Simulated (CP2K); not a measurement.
# Inner-shell spectrum of beta-propiolactone

Where do the core excitations of beta-propiolactone lie (C K edge), and which settings decide that?

Main program and level: CP2K 2026.2; linear-response TDDFT with core-valence separation, all-electron GAPW.

## Step 1: Starting point

Bond lengths: O1–C2 1.209 Å, C2–C3 1.537 Å, C3–C4 1.524 Å, C2–O5 1.358 Å, C4–O5 1.452 Å, C3–H6 1.091 Å, C3–H7 1.091 Å, C4–H8 1.094 Å, C4–H9 1.094 Å. Angles: O1–C2–C3 137.5°, O1–C2–O5 128.7°, C3–C2–O5 93.9°, C2–C3–C4 83.0°, C2–C3–H6 114.1°, C2–C3–H7 114.1°, C4–C3–H6 115.8°, C4–C3–H7 115.8°, H6–C3–H7 111.4°, C3–C4–O5 90.8°, C3–C4–H8 115.6°, C3–C4–H9 115.6°, O5–C4–H8 111.6°, O5–C4–H9 111.6°.

## Step 2: Relaxing the start structure

The start structure is a rough guess, built from the bonding pattern.

The input, run.inp:

```
&GLOBAL
  PROJECT mol
  RUN_TYPE GEO_OPT
  PRINT_LEVEL LOW
  PREFERRED_DIAG_LIBRARY SCALAPACK
&END GLOBAL
&MOTION
  &GEO_OPT
    OPTIMIZER BFGS
    MAX_ITER 60
    MAX_FORCE 6.0E-4
    MAX_DR 6.0E-3
    RMS_DR 3.0E-3
  &END GEO_OPT
&END MOTION
&FORCE_EVAL
  &DFT
    BASIS_SET_FILE_NAME BASIS_MOLOPT_UZH
    POTENTIAL_FILE_NAME POTENTIAL_UZH
    CHARGE 0
    &MGRID
      CUTOFF 320
      REL_CUTOFF 40
    &END MGRID
    &SCF
      EPS_SCF 1.0E-6
      MAX_SCF 60
    &END SCF
    &XC
      &XC_FUNCTIONAL PBE
      &END XC_FUNCTIONAL
    &END XC
  &END DFT
  &SUBSYS
    &CELL
      ABC 11 11 11
      PERIODIC XYZ
    &END CELL
    &TOPOLOGY
      &CENTER_COORDINATES
      &END CENTER_COORDINATES
    &END TOPOLOGY
    &COORD
      O     2.344500    0.154100    0.365400
      C     1.160600   -0.048900    0.231300
      C    -0.065500    0.711000   -0.298300
      C    -0.793900   -0.571400    0.085400
      O     0.449100   -1.161200    0.549700
      H    -0.325400    1.597100    0.282900
      H    -0.024700    0.932900   -1.365900
      H    -1.522100   -0.476100    0.895700
      H    -1.222700   -1.137500   -0.746200
    &END COORD
    &KIND O
      BASIS_SET TZV2P-MOLOPT-PBE-GTH-q6
      POTENTIAL GTH-PBE-q6
    &END KIND
    &KIND C
      BASIS_SET TZV2P-MOLOPT-PBE-GTH-q4
      POTENTIAL GTH-PBE-q4
    &END KIND
    &KIND H
      BASIS_SET TZV2P-MOLOPT-PBE-GTH-q1
      POTENTIAL GTH-PBE-q1
    &END KIND
  &END SUBSYS
&END FORCE_EVAL
```

Run with:

```bash
> OMP_NUM_THREADS=4 cp2k.psmp -i run.inp -o run.out
```

Numbers of over 12 decimals in the logs are rounded to 6 here.

Output:

```text
 [... set-up and first SCF ...]
    15 DIIS/Diag.  0.81E-06    0.5     0.00000069       -51.4699876300 -1.31E-11
  *** SCF run converged in    15 steps ***
  Electronic density on regular grids:        -28.0000000410       -0.0000000410
  Core density on regular grids:               27.9999999985       -0.0000000015
  Total charge density on r-space grids:       -0.0000000425
  Total charge density g-space grids:          -0.0000000425
  Overlap energy of the core charge distribution:               1.70706e-06
[...]
Total charge density on r-space grids:        0.0000001758
  Total charge density g-space grids:           0.0000001758
  Overlap energy of the core charge distribution:               1.69336e-06
  Self energy of the core charge distribution:               -128.703698
  Core Hamiltonian energy:                                     38.112874
  Hartree energy:                                              52.742092
  Exchange-correlation energy:                                -13.623796
  Total energy:                                               -51.472526
 ENERGY| Total FORCE_EVAL ( QS ) energy [hartree]            -51.472526
```

Elapsed: 1.8 min, on 4 threads of Arm Neoverse V1, shared host; peak memory 0.8 GiB; 4.4 min of CPU time.

The optimisation converged. Bond lengths (Å): O1–C2 1.202, C2–C3 1.528, C2–O5 1.394, C3–C4 1.534, C4–O5 1.491, C–H 1.095.

## Step 3: C K edge, PBEh(45%), aug-cc-pVDZ

One atom of each bonding pattern is excited: C2 (bonded to C and 2 O), C3 (bonded to 2 C and 2 H) and C4 (bonded to C, O and 2 H).

The input, run.inp:

```
&GLOBAL
  PROJECT mol
  RUN_TYPE ENERGY
  PRINT_LEVEL LOW
  PREFERRED_DIAG_LIBRARY SCALAPACK
&END GLOBAL
&FORCE_EVAL
  &DFT
    BASIS_SET_FILE_NAME EMSL_BASIS_SETS
    POTENTIAL_FILE_NAME POTENTIAL
    AUTO_BASIS RI_XAS MEDIUM
    CHARGE 0
    &MGRID
      CUTOFF 300
      REL_CUTOFF 50
      NGRIDS 5
    &END MGRID
    &QS
      METHOD GAPW
    &END QS
    &POISSON
      PERIODIC NONE
      PSOLVER WAVELET
    &END POISSON
    &SCF
      SCF_GUESS ATOMIC
      EPS_SCF 1.0E-07
      MAX_SCF 60
    &END SCF
    &XC
      &XC_FUNCTIONAL
        &HYB_GGA_XC_PBEH
          _BETA 0.45
        &END HYB_GGA_XC_PBEH
      &END XC_FUNCTIONAL
      &HF
        FRACTION 0.45
        &MEMORY
          MAX_MEMORY 6000
        &END MEMORY
      &END HF
    &END XC
    &XAS_TDP
      &DONOR_STATES
        DEFINE_EXCITED BY_INDEX
        ATOM_LIST 2 3 4
        STATE_TYPES 1s 1s 1s
        N_SEARCH 5
        LOCALIZE
      &END DONOR_STATES
      TAMM_DANCOFF T
      N_EXCITED 30
      GRID C 150 200
      &KERNEL
        RI_REGION 3
        &XC_FUNCTIONAL
          &HYB_GGA_XC_PBEH
            _BETA 0.45
          &END HYB_GGA_XC_PBEH
        &END XC_FUNCTIONAL
        &EXACT_EXCHANGE
          FRACTION 0.45
        &END EXACT_EXCHANGE
      &END KERNEL
    &END XAS_TDP
    &LOCALIZE
    &END LOCALIZE
  &END DFT
  &SUBSYS
    &CELL
      ABC 12 12 12
      PERIODIC NONE
    &END CELL
    &TOPOLOGY
      &CENTER_COORDINATES
      &END CENTER_COORDINATES
    &END TOPOLOGY
    &COORD
      O     2.338986    0.100196    0.411439
      C     1.158324   -0.061129    0.252389
      C    -0.036482    0.708355   -0.309965
      C    -0.832349   -0.546431    0.069463
      O     0.408483   -1.185086    0.593911
      H    -0.272990    1.622291    0.245987
      H     0.041713    0.936212   -1.378408
      H    -1.567399   -0.437285    0.874141
      H    -1.238285   -1.137122   -0.758957
    &END COORD
    &KIND O
      BASIS_SET aug-cc-pVDZ
      POTENTIAL ALL
    &END KIND
    &KIND C
      BASIS_SET aug-cc-pVDZ
      POTENTIAL ALL
    &END KIND
    &KIND H
      BASIS_SET aug-cc-pVDZ
      POTENTIAL ALL
    &END KIND
  &END SUBSYS
&END FORCE_EVAL
```

Output:

```text
[banner, memory and clock lines left out]
 [... set-up lines ...]
 [... banner ...]
 TOTAL NUMBERS AND MAXIMUM NUMBERS
  Total number of            - Atomic kinds:                                   3
                             - Atoms:                                          9
                             - Shell sets:                                    60
                             - Shells:                                        65
                             - Primitive Cartesian functions:                113
                             - Cartesian basis functions:                    161
                             - Spherical basis functions:                    151
  Maximum angular momentum of the orbital basis functions:                     2
 SCF PARAMETERS         Density guess:                                    ATOMIC
                        max_scf:                                              60
                        max_scf_history:                                       0
                        max_diis:                                              4
                        eps_scf:                                        1.00E-07
                        eps_scf_history:                                0.00E+00
                        eps_diis:                                       1.00E-01
                        eps_eigval:                                     1.00E-05
                        level_shift [a.u.]:                             0.000000
                        Mixing method:                           DIRECT_P_MIXING
                        No outer SCF
 Extrapolation method: initial_guess
 Number of electrons:                                                         38
 Number of occupied orbitals:                                                 19
 Number of molecular orbitals:                                                19
 Number of orbital functions:                                                151
 Number of independent orbital functions:                                    151
 SCF WAVEFUNCTION OPTIMIZATION
  Step     Update method      Time    Convergence         Total energy    Change
     1 P_Mix/Diag. 0.40E+00    5.5     0.36567982      -268.1570488356 -2.68E+02
     2 P_Mix/Diag. 0.40E+00    1.3     0.22688093      -267.4842188102  6.73E-01
     3 P_Mix/Diag. 0.40E+00    1.4     0.14765609      -267.1887529950  2.95E-01
     4 P_Mix/Diag. 0.40E+00    1.3     0.09757717      -267.0523382627  1.36E-01
     5 DIIS/Diag.  0.75E-02    1.3     0.07997456      -266.9856344559  6.67E-02
     6 DIIS/Diag.  0.60E-02    1.3     0.00040792      -266.9078737012  7.78E-02
     7 DIIS/Diag.  0.53E-02    1.3     0.00087229      -266.9078785899 -4.89E-06
     8 DIIS/Diag.  0.72E-02    1.3     0.02055953      -266.9078519739  2.66E-05
     9 DIIS/Diag.  0.72E-02    1.3     0.01183923      -266.9077727655  7.92E-05
    10 DIIS/Diag.  0.38E-03    1.4     0.00025079      -266.9079642602 -1.91E-04
    11 DIIS/Diag.  0.34E-03    1.4     0.00012668      -266.9079643047 -4.45E-08
    12 DIIS/Diag.  0.11E-03    1.4     0.00003079      -266.9079643523 -4.76E-08
    13 DIIS/Diag.  0.23E-04    1.4     0.00001285      -266.9079643585 -6.21E-09
    14 DIIS/Diag.  0.68E-05    1.3     0.00000285      -266.9079643592 -7.22E-10
    15 DIIS/Diag.  0.22E-05    1.4     0.00000115      -266.9079643592 -4.23E-11
    16 DIIS/Diag.  0.97E-06    1.4     0.00000064      -266.9079643592 -7.56E-12
    17 DIIS/Diag.  0.77E-06    1.3     0.00000032      -266.9079643592 -5.12E-13
    18 DIIS/Diag.  0.26E-06    1.4     0.00000012      -266.9079643592 -2.84E-13
    19 DIIS/Diag.  0.55E-07    1.4     8.6509E-09      -266.9079643592 -1.71E-13
  *** SCF run converged in    19 steps ***
  Electronic density on regular grids:        -28.7165012059        9.2834987941
  Core density on regular grids:               38.0000000000       -0.0000000000
  Hard and soft densities (Lebedev):         -179.4354552526     -170.1519559928
  Total Rho_soft + Rho1_hard - Rho1_soft      -38.0000004657
  Total charge density (r-space):              -0.0000004657
  Total Rho_soft + Rho0_soft (g-space):        -0.0000005352
  Overlap energy of the core charge distribution:               5.48627e-06
  Self energy of the core charge distribution:               -238.800376
  Core Hamiltonian energy:                                    -33.169793
  Hartree energy:                                              80.274449
  Exchange-correlation energy:                                 -8.314737
  Hartree-Fock Exchange energy:                               -15.015190
  GAPW| Exc from hard and soft atomic rho1:                   -11.285593
  GAPW| local Eh = 1 center integrals:                        -40.596729
  Total energy:                                              -266.907964
  !===========================================================================!
  !                              XAS TDP                                      !
  !    Starting TDDFPT driven X-rays absorption spectroscopy calculations     !
  !===========================================================================!
  # Create and initialize the XAS_TDP environment
 LOCALIZE| The spread relative to a set of orbitals is computed
 LOCALIZE| Orbitals to be localized: Those with index between          1 and        5
 LOCALIZE| Spread defined by the Berry phase operator
 LOCALIZE| Optimal unitary transformation generated by Jacobi algorithm
  XAS_TDP| Reference calculation: Restricted Closed-Shell Kohn-Sham
  XAS_TDP| Tamm-Dancoff Approximation (TDA): On
  XAS_TDP| Transition Dipole Representation: VELOCITY
  XAS_TDP| EPS_PGF_XAS: 1.0E-05 (= EPS_PGF_ORB)
  XAS_TDP| EPS_FILTER: 1.0E-10
  XAS_TDP| Radial Grid(s) Info: Kind,  na,  nr
                                   C, 150, 200
  XAS_TDP| RI Region's Radius:  3.00 Ang
  XAS_TDP| XC Kernel Functional(s) used for the kernel:
 [... set-up lines ...]
  XAS_TDP| Exact Exchange Kernel: Yes
  EXACT_EXCHANGE| Scale: 0.450
  EXACT_EXCHANGE| Potential : Coulomb
  EXACT_EXCHANGE| EPS_SCREENING: 1.0E-08
  XAS_TDP| Overlap matrix occupation:  1.00
  # Localizing core orbitals for better identification
    Spread Functional     sum_in -w_i ln(|z_in|^2)    sum_in w_i(1-|z_in|^2)
                          sum_in w_i(1-|z_in|^2)/n
    Initial Spread (Berry) :                 0.4023764280        0.4019313651
                                             0.0803862730
    Localization by iterative Jacobi rotation
    Localization  for spin   1 converged in      2 iterations
    Spread Functional     sum_in -w_i ln(|z_in|^2)    sum_in w_i(1-|z_in|^2)
                          sum_in w_i(1-|z_in|^2)/n
    Total Spread (Berry) :                   0.4021122171        0.4016678190
                                             0.0803335638
  # Diagonalize localized MOs wrt the KS matrix in the subspace of each excited
    atom for better donor state identification.
  # Assign the relevant subset of the    5  lowest energy MOs to excited atoms
                    Associated    Associated        Distance to   MO spread (Ang^2)
  Spin  MO index    atom index     atom kind    MO center (Ang)   -w_i ln(|z_ij|^2)
     1         3             2             C          9.196E-05           2.754E-02
     1         4             4             C          8.798E-05           2.755E-02
     1         5             3             C          2.705E-05           2.756E-02
  # Integrating the xc kernel on the atomic grids ...
      Excited atom, natoms in RI_REGION:
                 2                    9
                 3                    9
                 4                    8
  # Computing the RI 3-center Coulomb integrals ...
  # Computing the RI 3-center Exchange integrals for batch    1(/   2) of 2 atoms of kind: C
  # Start of calculations for donor state of type 1s for atom   3 of kind C
    The following localized MO(s) have been associated with the donor state(s)
    based on the overlap with the components of a minimal STO basis:
                                             Spin   MO index     overlap(sum)
                                                1          5          0.99084
    The next best overlap for spin 1 is 0.00000 for MO with index    1
    Mulliken population analysis retricted to the associated MO(s) yields:
                                                  Spin  MO index     charge
                                                     1         5      0.991
    Calculations done:
    First singlet XAS excitation energy (eV):                283.956863
  # Start of calculations for donor state of type 1s for atom   4 of kind C
    The following localized MO(s) have been associated with the donor state(s)
    based on the overlap with the components of a minimal STO basis:
                                             Spin   MO index     overlap(sum)
                                                1          4          0.99353
    The next best overlap for spin 1 is 0.00000 for MO with index    1
    Mulliken population analysis retricted to the associated MO(s) yields:
                                                  Spin  MO index     charge
                                                     1         4      0.994
    Calculations done:
    First singlet XAS excitation energy (eV):                284.689315
  # Computing the RI 3-center Exchange integrals for batch    2(/   2) of 1 atoms of kind: C
  # Start of calculations for donor state of type 1s for atom   2 of kind C
    The following localized MO(s) have been associated with the donor state(s)
    based on the overlap with the components of a minimal STO basis:
                                             Spin   MO index     overlap(sum)
                                                1          3          1.00025
    The next best overlap for spin 1 is 0.00000 for MO with index    1
    Mulliken population analysis retricted to the associated MO(s) yields:
                                                  Spin  MO index     charge
                                                     1         3      1.001
    Calculations done:
    First singlet XAS excitation energy (eV):                283.568356
  !===========================================================================!
  !     End of TDDFPT driven X-rays absorption spectroscopy calculations      !
  !===========================================================================!
 ENERGY| Total FORCE_EVAL ( QS ) energy [hartree]           -266.907964
```

It took 39 s on 4 threads; peak memory 1.6 GiB; 1.8 min of CPU time.

151 basis functions. The leading line of an atom is its first one with 35 % of the strongest within 2.5 eV of its lowest line over the strength cut. The first lines with a strength over 0.0015, states within 0.01 eV together:

```
                       atom  energy (eV)  states  strength, one atom
   C2 (bonded to C and 2 O)       283.57       1              0.0757
                                  288.08       1              0.0029
                                  288.30       1              0.0198
                                  288.89       1              0.0052
                                  289.58       1              0.0059
                                  289.80       1              0.0109
                                  290.47       1              0.0033
 C3 (bonded to 2 C and 2 H)       283.96       1              0.0041
                                  284.52       1              0.0095
                                  285.08       1              0.0191
                                  285.42       1              0.0170
                                  285.50       1              0.0073
                                  286.26       1              0.0141
                                  286.72       1              0.0070
C4 (bonded to C, O and 2 H)       284.69       1              0.0537
                                  285.72       1              0.0066
                                  285.87       1              0.0098
                                  286.50       1              0.0158
                                  286.76       1              0.0061
                                  287.46       1              0.0205
                                  287.90       1              0.0100
```

On this uncorrected scale the thresholds (GW2X ionisation energy less its shift, from the run below) lie at C2 290.0, C3 287.0 and C4 288.2 eV; lines above them are discretised continuum.

Broadened with Gaussians of full width 0.5 eV, alike atoms added (oscillator strength per eV; rows of zeros left out):

```
E (eV)    sum     C2     C3     C4
283.00  0.004  0.004  0.000  0.000
283.25  0.047  0.047  0.000  0.000
283.50  0.135  0.134  0.001  0.000
283.75  0.103  0.098  0.005  0.000
284.00  0.027  0.018  0.008  0.001
284.25  0.024  0.001  0.011  0.012
284.50  0.087  0.000  0.019  0.068
284.75  0.118  0.000  0.021  0.096
285.00  0.075  0.000  0.040  0.035
285.25  0.060  0.000  0.056  0.005
285.50  0.060  0.000  0.048  0.011
285.75  0.046  0.000  0.018  0.028
286.00  0.036  0.000  0.014  0.022
286.25  0.047  0.000  0.028  0.020
286.50  0.059  0.000  0.024  0.035
286.75  0.053  0.000  0.027  0.026
287.00  0.038  0.000  0.026  0.012
287.25  0.039  0.000  0.015  0.024
287.50  0.066  0.000  0.025  0.041
287.75  0.075  0.003  0.038  0.034
288.00  0.077  0.019  0.023  0.034
288.25  0.074  0.040  0.011  0.022
288.50  0.051  0.027  0.009  0.015
288.75  0.058  0.012  0.015  0.030
289.00  0.068  0.009  0.026  0.033
289.25  0.052  0.006  0.024  0.021
289.50  0.035  0.018  0.010  0.007
289.75  0.032  0.028  0.002  0.003
290.00  0.021  0.016  0.001  0.003
290.25  0.024  0.012  0.006  0.006
290.50  0.044  0.024  0.010  0.010
290.75  0.045  0.021  0.014  0.010
291.00  0.039  0.016  0.018  0.005
291.25  0.035  0.018  0.013  0.004
291.50  0.031  0.009  0.015  0.006
291.75  0.040  0.017  0.017  0.006
292.00  0.051  0.034  0.014  0.003
292.25  0.052  0.036  0.008  0.008
292.50  0.062  0.034  0.012  0.017
292.75  0.062  0.031  0.020  0.010
293.00  0.038  0.014  0.012  0.012
```

(Part 1 of 2 ends here.)

[Banner, clock and machine lines of the logs are left out without a mark of their own.]

[Logs are printed without paths, hosts, clocks, repeated set-up lines and the standing remarks that a program may print on its own settings, such as how far it seeks lower states.]

[Hosts, paths, dates, database ids (printed as entryN), source tags and the programs' standing remarks are cut or masked in the printed files.]
